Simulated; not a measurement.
# MgSe (001) on Rh(100): work function and capacitance, part 4 of 5

Aim: how a film of MgSe (001) changes the work function of Rh(100), and how thick it looks to a field.

Plane-wave DFT, PBE-D3(BJ), built-in PAW.

So far, work function, upper face (eV): step 2 (the bare metal) 5.08; step 3 (10 atoms, units 1) 3.81; step 6 (12 atoms, units 2) 3.94.

**10. Film on the metal, relaxed, 14 atoms, units 3**

This step: plane-wave DFT, PBE-D3(BJ), built-in PAW.

System of this step: 3 units of MgSe (001) on Rh(100). The cell holds 14 atoms: 8 Rh, 3 Mg and 3 Se. Cell: a = 3.861 Å, b = 3.861 Å, c = 31.839 Å, α = 90.0°, β = 90.0°, γ = 90.0°. Regions: metal, 8 atoms (8 Rh); film, 6 atoms (3 Mg and 3 Se). Vacuum lies along c.

The next thickness, treated alike, to see whether the work function has settled and what the added layers screen.

Contents of input.yaml:

```yaml
crystal:
  lattice:
    - [3.86080303, 0.0, 0.0]
    - [0.0, 3.86080303, 0.0]
    - [0.0, 0.0, 31.839071636]
  atoms:
    - { symbol: Rh, position: [0.0, 0.5, 0.2826715585] }
    - { symbol: Rh, position: [0.5, 0.0, 0.2826715585] }
    - { symbol: Rh, position: [0.0, 0.0, 0.3415936244] }
    - { symbol: Rh, position: [0.5, 0.5, 0.3415936244] }
    - { symbol: Rh, position: [0.0, 0.5, 0.4005156904] }
    - { symbol: Rh, position: [0.5, 0.0, 0.4005156904] }
    - { symbol: Rh, position: [0.0, 0.0, 0.4594377563] }
    - { symbol: Rh, position: [0.5, 0.5, 0.4594377563] }
    - { symbol: Mg, position: [0.5, 0.5, 0.5458410294] }
    - { symbol: Se, position: [0.0, 0.0, 0.5458410294] }
    - { symbol: Mg, position: [0.0, 0.0, 0.6315847354] }
    - { symbol: Se, position: [0.5, 0.5, 0.6315847354] }
    - { symbol: Mg, position: [0.5, 0.5, 0.7173284415] }
    - { symbol: Se, position: [0.0, 0.0, 0.7173284415] }
kpoints:
  mp_grid: { grid: [10, 10, 1] }
hamiltonian:
  xc: pbe
  dispersion: d3bj
scf:
  occupations: { method: fermi_dirac, width: 0.1 }
  convergence: { dr2_threshold: 1.0e-09 }
efield:
  axis: 3
  dipole_correction: true
  ramp_position: 0.97
  ramp_width: 0.06
relax:
  f_tol: 0.01
  max_steps: 90
  constraints: [{ sites: [0, 1, 2, 3] }]
output:
  write_potential: true
  write_density: true
  volumetric_format: npy
```

The run is started by

```console
$ dft run input.yaml --threads 4 --pin off --max-ram 12288MiB --backend cpu --events-out ev --progress --plain --runs-dir out
```

Numbers of over 12 decimals in the logs are rounded to 6 here.

Log:

```text
[...]
Crystal: 14 atoms, lattice volume = 474.587 Å³
Basis set: ecut = 420 eV, 9339 PW (Γ), exchange–correlation on 54×54×432 points (8 copies of the dense FFT grid, shifted against one another)
Bands: 129, of which v1, the nominal top of the filled ones, is band 107 counted from 1 (106 counted from 0)
Symmetry: 8 space group operations
[...]
- { symbol: Rh, position: [0.5, 0.5, 0.455654] }
    - { symbol: Mg, position: [0.5, 0.5, 0.537791] }
    - { symbol: Se, position: [-1.1009662103104241e-17, 0.0, 0.538970] }
    - { symbol: Mg, position: [-6.40899108263587e-18, 0.0, 0.627585] }
    - { symbol: Se, position: [0.5, 0.5, 0.622890] }
    - { symbol: Mg, position: [0.5, 0.5, 0.704740] }
    - { symbol: Se, position: [-6.528988917563622e-18, 0.0, 0.713254] }
[key lines of the parts left out:]
SCF converged after 8 iterations
Free energy (F): -73411.299831 eV
Fermi energy:    5.197638 eV
Dipole field:    D = 0.038912 V/Å  (p = 0.102055 e·Å, saw-weighted, corrected)
Work function:   Φ+ = 3.8334 eV   Φ− = 5.0724 eV
```

Elapsed: 3.7 min, on 4 threads of Arm Neoverse V1, shared host; peak memory 2 GiB.

The steps of the relaxation:

```csv
step,energy less that of the first step (eV),largest force component (eV/Å)
1,0.0000,0.8719
2,-0.2521,0.2610
3,-0.2983,0.0610
4,-0.2991,0.0113
5,-0.2991,0.0014
```

The run keeps the 8 symmetry operations that it works with, so distortions that break them were not tested.

The atoms that moved most (Å):

```csv
atom,dx,dy,dz,length
Mg13,0.000,0.000,-0.401,0.401
Se12,0.000,0.000,-0.277,0.277
Mg9,0.000,0.000,-0.256,0.256
Se10,0.000,0.000,-0.219,0.219
Se14,0.000,0.000,-0.130,0.130
Mg11,0.000,0.000,-0.127,0.127
Rh8,0.000,0.000,-0.120,0.120
Rh7,0.000,0.000,0.038,0.038
```

The relaxation took 5 steps and lowered the energy by 0.30 eV; the largest force on the free atoms ends at 0.0014 eV/Å.

The work function is now 3.83 eV, -1.24 eV from the bare metal.

**11. Single point, 14 atoms, units 3, field 0.1 V/Å**

Contents of input.yaml:

```yaml
crystal:
  lattice:
    - [3.86080303, 0.0, 0.0]
    - [0.0, 3.86080303, 0.0]
    - [0.0, 0.0, 31.839071636]
  atoms:
    - { symbol: Rh, position: [0.0, 0.5, 0.2826715585] }
    - { symbol: Rh, position: [0.5, 0.0, 0.2826715585] }
    - { symbol: Rh, position: [0.0, 0.0, 0.3415936244] }
    - { symbol: Rh, position: [0.5, 0.5, 0.3415936244] }
    - { symbol: Rh, position: [0.0, 0.5, 0.400880892] }
    - { symbol: Rh, position: [0.5, 0.0, 0.400880892] }
    - { symbol: Rh, position: [0.0, 0.0, 0.4606351754] }
    - { symbol: Rh, position: [0.5, 0.5, 0.4556544936] }
    - { symbol: Mg, position: [0.5, 0.5, 0.5377911522] }
    - { symbol: Se, position: [0.0, 0.0, 0.5389696653] }
    - { symbol: Mg, position: [0.0, 0.0, 0.6275847479] }
    - { symbol: Se, position: [0.5, 0.5, 0.6228900708] }
    - { symbol: Mg, position: [0.5, 0.5, 0.704740223] }
    - { symbol: Se, position: [0.0, 0.0, 0.7132535608] }
kpoints:
  mp_grid: { grid: [10, 10, 1] }
hamiltonian:
  xc: pbe
  dispersion: d3bj
scf:
  occupations: { method: fermi_dirac, width: 0.1 }
  convergence: { dr2_threshold: 1.0e-10 }
efield:
  axis: 3
  dipole_correction: true
  ramp_position: 0.9614
  ramp_width: 0.0663
  amplitude: 0.1
output:
  write_potential: true
  write_density: true
  volumetric_format: npy
```

Log:

```text
[...]
Crystal: 14 atoms, lattice volume = 474.587 Å³
Basis set: ecut = 420 eV, 9339 PW (Γ)
Bands: 129, of which v1, the nominal top of the filled ones, is band 107 counted from 1 (106 counted from 0)
Symmetry: 8 space group operations
[...]
k-points: 21 of 100
[...]
k-point 0: bands = [... 103 lower, 5.3011, 5.3011, 5.4085, 5.5457, 5.7512, 5.8532, 5.8532, 5.9292, ... 18 higher]
  k-point 1: bands = [... 103 lower, 5.2213, 5.2289, 5.3714, 5.4462, 5.6535, 5.6832, 5.8068, 5.8385, ... 18 higher]
  k-point 2: bands = [... 103 lower, 4.9679, 4.9702, 5.0451, 5.2547, 5.3446, 5.4496, 5.4810, 5.7491, ... 18 higher]
  k-point 20: bands = [... 103 lower, 4.8894, 4.8894, 4.9960, 5.1254, 5.5838, 5.5838, 5.6028, 5.7262, ... 18 higher]
[key lines of the parts left out:]
SCF converged after 16 iterations
Free energy (F): -73411.316646 eV
Fermi energy:    5.156007 eV
Dipole field:    D = 0.088774 V/Å  (p = 0.232831 e·Å, saw-weighted, corrected)
```

Elapsed: 79 s, on 4 threads; peak memory 2.3 GiB.

The dipole is 0.233 e·Å.

**12. Atoms held, 14 atoms, units 3, field -0.1 V/Å**

input.yaml, as its differences from that of step 11:

```diff
@@ -33,3 +33,3 @@
   ramp_width: 0.0663
-  amplitude: 0.1
+  amplitude: -0.1
 output:
```

Log:

```text
[...]
Crystal: 14 atoms, lattice volume = 474.587 Å³
Basis set: ecut = 420 eV, 9339 PW (Γ)
Bands: 129, of which v1, the nominal top of the filled ones, is band 107 counted from 1 (106 counted from 0)
Symmetry: 8 space group operations
[...]
k-points: 21 of 100
[...]
k-point 0: bands = [... 103 lower, 5.3678, 5.3678, 5.4778, 5.6143, 5.8194, 5.9215, 5.9215, 5.9977, ... 18 higher]
  k-point 1: bands = [... 103 lower, 5.2887, 5.2954, 5.4394, 5.5133, 5.7233, 5.7514, 5.8791, 5.9067, ... 18 higher]
  k-point 2: bands = [... 103 lower, 5.0345, 5.0399, 5.1118, 5.3239, 5.4122, 5.5194, 5.5491, 5.8174, ... 18 higher]
  k-point 20: bands = [... 103 lower, 4.9570, 4.9570, 5.0645, 5.1871, 5.6521, 5.6521, 5.6710, 5.6819, ... 18 higher]
[key lines of the parts left out:]
SCF converged after 17 iterations
Free energy (F): -73411.296240 eV
Fermi energy:    5.224317 eV
Dipole field:    D = -0.010989 V/Å  (p = -0.028821 e·Å, saw-weighted, corrected)
```

It took 82 s on 4 threads; peak memory 2.3 GiB.

The dipole is -0.0288 e·Å.

**13. Response with the atoms held, 14 atoms, units 3**

This step: plane-wave DFT, PBE-D3(BJ), built-in PAW; a film on a metal in a field, atoms held.

This step gave:

```yaml
equivalent_conductor_thickness_p_eps_0ae: 15.88 Å
distance_between_the_outer_atoms: 13.71 Å
vacuum_equivalent_thickness: -0.5105 Å
film_thickness: 8.043 Å
```

Local field over the applied field, running mean. From the potentials at -0.1 and 0.1 V/Å; running mean over 1.876 and then 2.73 Å. Table of local field over applied field by z:

```csv
z (Å),local field over applied field
5,0.976
6,0.880
7,0.628
8,0.297
9,0.0653
10,-0.00269
11,3.3e-4
12,-2.7e-4
13,-0.00110
14,0.00633
15,0.0259
16,0.0501
17,0.0813
18,0.111
19,0.127
20,0.133
21,0.129
22,0.135
23,0.247
24,0.507
25,0.789
26,0.948
27,0.992
```

The induced electron density oscillates, so the rows of the table below give means over windows of 1 Å about each position, cut where the curve ends. Its maxima inside the range that stand out by 2 % of the span (Å: e/Å³ per V/Å): 7.8: 0.00424, 9.0: 7.2e-4, 11.1: 1.8e-4, 12.7: 8.5e-5, 14.6: 3.0e-4, 17.0: 1.8e-4, 19.0: 6.5e-4, 21.7: 9.1e-4. Its minima: 8.7: -0.0012, 9.3: -7.8e-4, 11.8: -8.4e-5, 14.2: -1.5e-4, 15.2: -7.6e-4, 18.0: -8.8e-4, 20.5: -7.1e-4, 23.9: -0.00354.

Electrons, planar mean, per unit field. The induced electron density by z; means over each step:

```csv
z (Å),induced electron density (e/Å³ per V/Å)
5,7.5e-5
6,4.6e-4
7,0.00215
8,0.00316
9,-3.0e-4
10,-1.0e-4
11,1.1e-4
12,-5.7e-5
13,3.8e-5
14,-3.8e-5
15,-3.1e-4
16,-2.1e-5
17,-2.7e-5
18,-6.4e-4
19,4.7e-4
20,-2.1e-4
21,-1.7e-4
22,5.9e-4
23,-9.2e-4
24,-0.00304
25,-0.00104
26,-1.7e-4
27,-2.2e-5
```

From the metal's top layer to the film's top atom it is 8.0 Å, gap included. Seen from far outside, the potential is that of a bare conductor whose surface lies 0.51 Å over the top atom: the vacuum-equivalent thickness, -0.51 Å.

**14. Film on the metal, relaxed, 18 atoms, units 5**

This step: plane-wave DFT, PBE-D3(BJ), built-in PAW.

System of this step: 5 units of MgSe (001) on Rh(100). The cell holds 18 atoms: 8 Rh, 5 Mg and 5 Se. Cell: a = 3.861 Å, b = 3.861 Å, c = 37.299 Å, α = 90.0°, β = 90.0°, γ = 90.0°. Regions: metal, 8 atoms (8 Rh); film, 10 atoms (5 Mg and 5 Se). Vacuum lies along c.

The next thickness, treated alike, to see whether the work function has settled and what the added layers screen.

Contents of input.yaml:

```yaml
crystal:
  lattice:
    - [3.86080303, 0.0, 0.0]
    - [0.0, 3.86080303, 0.0]
    - [0.0, 0.0, 37.299071636]
  atoms:
    - { symbol: Rh, position: [0.0, 0.5, 0.2412928688] }
    - { symbol: Rh, position: [0.5, 0.0, 0.2412928688] }
    - { symbol: Rh, position: [0.0, 0.0, 0.291589667] }
    - { symbol: Rh, position: [0.5, 0.5, 0.291589667] }
    - { symbol: Rh, position: [0.0, 0.5, 0.3418864652] }
    - { symbol: Rh, position: [0.5, 0.0, 0.3418864652] }
    - { symbol: Rh, position: [0.0, 0.0, 0.3921832634] }
    - { symbol: Rh, position: [0.5, 0.5, 0.3921832634] }
    - { symbol: Mg, position: [0.5, 0.5, 0.4659384503] }
    - { symbol: Se, position: [0.0, 0.0, 0.4659384503] }
    - { symbol: Mg, position: [0.0, 0.0, 0.5391306205] }
    - { symbol: Se, position: [0.5, 0.5, 0.5391306205] }
    - { symbol: Mg, position: [0.5, 0.5, 0.6123227907] }
    - { symbol: Se, position: [0.0, 0.0, 0.6123227907] }
    - { symbol: Mg, position: [0.0, 0.0, 0.6855149609] }
    - { symbol: Se, position: [0.5, 0.5, 0.6855149609] }
    - { symbol: Mg, position: [0.5, 0.5, 0.7587071312] }
    - { symbol: Se, position: [0.0, 0.0, 0.7587071312] }
kpoints:
  mp_grid: { grid: [10, 10, 1] }
hamiltonian:
  xc: pbe
  dispersion: d3bj
scf:
  occupations: { method: fermi_dirac, width: 0.1 }
  convergence: { dr2_threshold: 1.0e-09 }
efield:
  axis: 3
  dipole_correction: true
  ramp_position: 0.97
  ramp_width: 0.06
relax:
  f_tol: 0.01
  max_steps: 90
  constraints: [{ sites: [0, 1, 2, 3] }]
output:
  write_potential: true
  write_density: true
  volumetric_format: npy
```

Log:

```text
[...]
Crystal: 18 atoms, lattice volume = 555.973 Å³
Basis set: ecut = 420 eV, 10941 PW (Γ), exchange–correlation on 54×54×500 points (8 copies of the dense FFT grid, shifted against one another)
Bands: 160, of which v1, the nominal top of the filled ones, is band 133 counted from 1 (132 counted from 0)
Symmetry: 8 space group operations
[...]
- { symbol: Se, position: [0, 0.0, 0.459595] }
    - { symbol: Mg, position: [0, 0.0, 0.533393] }
    - { symbol: Se, position: [0.5, 0.5, 0.532359] }
    - { symbol: Mg, position: [0.5, 0.5, 0.604270] }
    - { symbol: Se, position: [0, 0.0, 0.605847] }
    - { symbol: Mg, position: [0, 0.0, 0.680135] }
    - { symbol: Se, position: [0.5, 0.5, 0.676659] }
    - { symbol: Mg, position: [0.5, 0.5, 0.746446] }
    - { symbol: Se, position: [0, 0.0, 0.753483] }
[key lines of the parts left out:]
SCF converged after 11 iterations
Free energy (F): -88203.503528 eV
Fermi energy:    5.748914 eV
Dipole field:    D = 0.032827 V/Å  (p = 0.100862 e·Å, saw-weighted, corrected)
Work function:   Φ+ = 3.8485 eV   Φ− = 5.0729 eV
```

Run time: 7.3 min. Hardware: 4 threads; peak memory 2.6 GiB; 28 min of CPU time.

Step by step:

```csv
step,energy less that of the first step (eV),largest force component (eV/Å)
1,0.0000,0.8694
2,-0.2426,0.2192
3,-0.2913,0.0746
4,-0.2981,0.0283
5,-0.2982,0.0061
```

Forces are held to the 8 operations that the run works with; a distortion that breaks them can't arise in this run.

The atoms that moved most (Å):

```csv
atom,dx,dy,dz,length
Mg17,0.000,0.000,-0.457,0.457
Se16,0.000,0.000,-0.330,0.330
Mg13,0.000,0.000,-0.300,0.300
Se12,0.000,0.000,-0.253,0.253
Se14,0.000,0.000,-0.242,0.242
Se10,0.000,0.000,-0.237,0.237
Mg9,0.000,0.000,-0.233,0.233
Mg11,0.000,0.000,-0.214,0.214
```

Running mean over 1.876 and then 2.73 Å of the planar mean; the ramp of the sawtooth is left out. The electron's electrostatic potential energy less the Fermi level by z:

z (Å), electron's electrostatic potential energy less the Fermi level (eV) and a bar from the least value:
```
        4        5.1 ##############################
        5        5.1 ##############################
        6        4.8 ##############################
        7        2.3 #########################
        8       -3.6 ################
        9       -9.6 ######
       10      -12.4 #
       11      -12.7 #
       12      -12.9 
       13      -13.0 
       14      -12.3 #
       15       -8.9 #######
       16       -6.1 ############
       17       -4.2 ###############
       18       -3.9 ###############
       19       -4.1 ###############
       20       -4.2 ###############
       21       -4.3 ###############
       22       -4.2 ###############
       23       -4.1 ###############
       24       -4.1 ###############
       25       -4.2 ###############
       26       -4.4 ##############
       27       -4.4 ##############
       28       -3.8 ###############
       29       -1.4 ###################
       30        2.1 #########################
       31        3.6 ############################
       32        3.8 ############################
       33        3.8 ############################
```

The relaxation took 5 steps and lowered the energy by 0.30 eV; the largest force on the free atoms ends at 0.0061 eV/Å.

By hand: a sheet of dipoles makes a step −p/(ε₀A) in the electron's potential. With e/ε₀ = 180.95 V·Å, p = 0.1009 e·Å and A = 14.91 Å², that is −180.95 × (0.1009) / 14.91 = -1.224 eV, and the two vacuum levels of the run differ by -1.224 eV.

The work function is now 3.85 eV, -1.23 eV from the bare metal.

**15. Atoms held, 18 atoms, units 5, field 0.1 V/Å**

Contents of input.yaml:

```yaml
crystal:
  lattice:
    - [3.86080303, 0.0, 0.0]
    - [0.0, 3.86080303, 0.0]
    - [0.0, 0.0, 37.299071636]
  atoms:
    - { symbol: Rh, position: [0.0, 0.5, 0.2412928688] }
    - { symbol: Rh, position: [0.5, 0.0, 0.2412928688] }
    - { symbol: Rh, position: [0.0, 0.0, 0.291589667] }
    - { symbol: Rh, position: [0.5, 0.5, 0.291589667] }
    - { symbol: Rh, position: [0.0, 0.5, 0.3421800205] }
    - { symbol: Rh, position: [0.5, 0.0, 0.3421800205] }
    - { symbol: Rh, position: [0.0, 0.0, 0.3929717901] }
    - { symbol: Rh, position: [0.5, 0.5, 0.3890804154] }
    - { symbol: Mg, position: [0.5, 0.5, 0.4596876703] }
    - { symbol: Se, position: [0.0, 0.0, 0.4595950563] }
    - { symbol: Mg, position: [0.0, 0.0, 0.5333928412] }
    - { symbol: Se, position: [0.5, 0.5, 0.5323588147] }
    - { symbol: Mg, position: [0.5, 0.5, 0.6042696464] }
    - { symbol: Se, position: [0.0, 0.0, 0.605846989] }
    - { symbol: Mg, position: [0.0, 0.0, 0.6801352625] }
    - { symbol: Se, position: [0.5, 0.5, 0.6766593877] }
    - { symbol: Mg, position: [0.5, 0.5, 0.7464455088] }
    - { symbol: Se, position: [0.0, 0.0, 0.7534830733] }
kpoints:
  mp_grid: { grid: [10, 10, 1] }
hamiltonian:
  xc: pbe
  dispersion: d3bj
scf:
  occupations: { method: fermi_dirac, width: 0.1 }
  convergence: { dr2_threshold: 1.0e-10 }
efield:
  axis: 3
  dipole_correction: true
  ramp_position: 0.97
  ramp_width: 0.06
  amplitude: 0.1
output:
  write_potential: true
  write_density: true
  volumetric_format: npy
```

Log:

```text
[...]
Crystal: 18 atoms, lattice volume = 555.973 Å³
Basis set: ecut = 420 eV, 10941 PW (Γ)
Bands: 160, of which v1, the nominal top of the filled ones, is band 133 counted from 1 (132 counted from 0)
Symmetry: 8 space group operations
[...]
k-points: 21 of 100
[...]
k-point 0: bands = [... 129 lower, 5.8185, 5.8185, 5.9304, 6.0589, 6.2669, 6.3714, 6.3714, 6.4443, ... 23 higher]
  k-point 1: bands = [... 129 lower, 5.7402, 5.7458, 5.8914, 5.9647, 6.1684, 6.1990, 6.3262, 6.3567, ... 23 higher]
  k-point 2: bands = [... 129 lower, 5.4822, 5.4854, 5.5594, 5.7729, 5.8611, 5.9651, 5.9971, 6.2700, ... 23 higher]
  k-point 20: bands = [... 129 lower, 5.3993, 5.3993, 5.5082, 5.6247, 6.1032, 6.1032, 6.1229, 6.2385, ... 23 higher]
[key lines of the parts left out:]
SCF converged after 18 iterations
Free energy (F): -88203.521930 eV
Fermi energy:    5.672941 eV
Dipole field:    D = 0.087740 V/Å  (p = 0.269582 e·Å, saw-weighted, corrected)
```

Elapsed: 2.3 min, on 4 threads; peak memory 3.1 GiB.

The dipole is 0.270 e·Å.

**16. Single point, 18 atoms, units 5, field -0.1 V/Å**

input.yaml, as its differences from that of step 15:

```diff
@@ -37,3 +37,3 @@
   ramp_width: 0.06
-  amplitude: 0.1
+  amplitude: -0.1
 output:
```

Log:

```text
[...]
Crystal: 18 atoms, lattice volume = 555.973 Å³
Basis set: ecut = 420 eV, 10941 PW (Γ)
Bands: 160, of which v1, the nominal top of the filled ones, is band 133 counted from 1 (132 counted from 0)
Symmetry: 8 space group operations
[...]
k-points: 21 of 100
[...]
k-point 0: bands = [... 129 lower, 5.9652, 5.9652, 6.0797, 6.2075, 6.4151, 6.5161, 6.5196, 6.5196, ... 23 higher]
  k-point 1: bands = [... 129 lower, 5.8876, 5.8923, 6.0395, 6.1115, 6.3182, 6.3472, 6.4776, 6.5047, ... 23 higher]
  k-point 2: bands = [... 129 lower, 5.6287, 5.6347, 5.7063, 5.9221, 6.0087, 6.1149, 6.1451, 6.4182, ... 23 higher]
  k-point 20: bands = [... 129 lower, 5.5469, 5.5469, 5.6566, 5.7644, 6.1901, 6.2514, 6.2514, 6.2710, ... 23 higher]
[key lines of the parts left out:]
SCF converged after 20 iterations
Free energy (F): -88203.501779 eV
Fermi energy:    5.821179 eV
Dipole field:    D = -0.022275 V/Å  (p = -0.068440 e·Å, saw-weighted, corrected)
```

Wall time 2.4 min (4 threads); peak memory 3.1 GiB.

The dipole is -0.0684 e·Å.

**17. Work function against thickness**

This step: plane-wave DFT, PBE-D3(BJ), built-in PAW; work function against the film's thickness.

The runs are now put side by side.

The work function, upper face by units of the film:

```csv
units of the film,"work function, upper face (eV)"
0.00,5.08
1.00,3.81
2.00,3.94
3.00,3.83
5.00,3.85
```

Table of dipole along the normal by units of the film:

```csv
units of the film,dipole along the normal (e·Å)
0.00,-4.5e-4
1.00,0.103
2.00,0.0936
3.00,0.102
5.00,0.101
```

(Part 4 of 5 ends here.)

[Logs are printed without paths, hosts, clocks, repeated set-up lines and the standing remarks that a program may print on its own settings, such as how far it seeks lower states.]

[Hosts, paths, dates, database ids (printed as entryN), source tags and the programs' standing remarks are cut or masked in the printed files.]

[Maps of the electrostatic potential energy from the program leave out the sawtooth potential of an applied field or a dipole correction, so their vacuum need not be flat; planar profiles and work functions include it.]
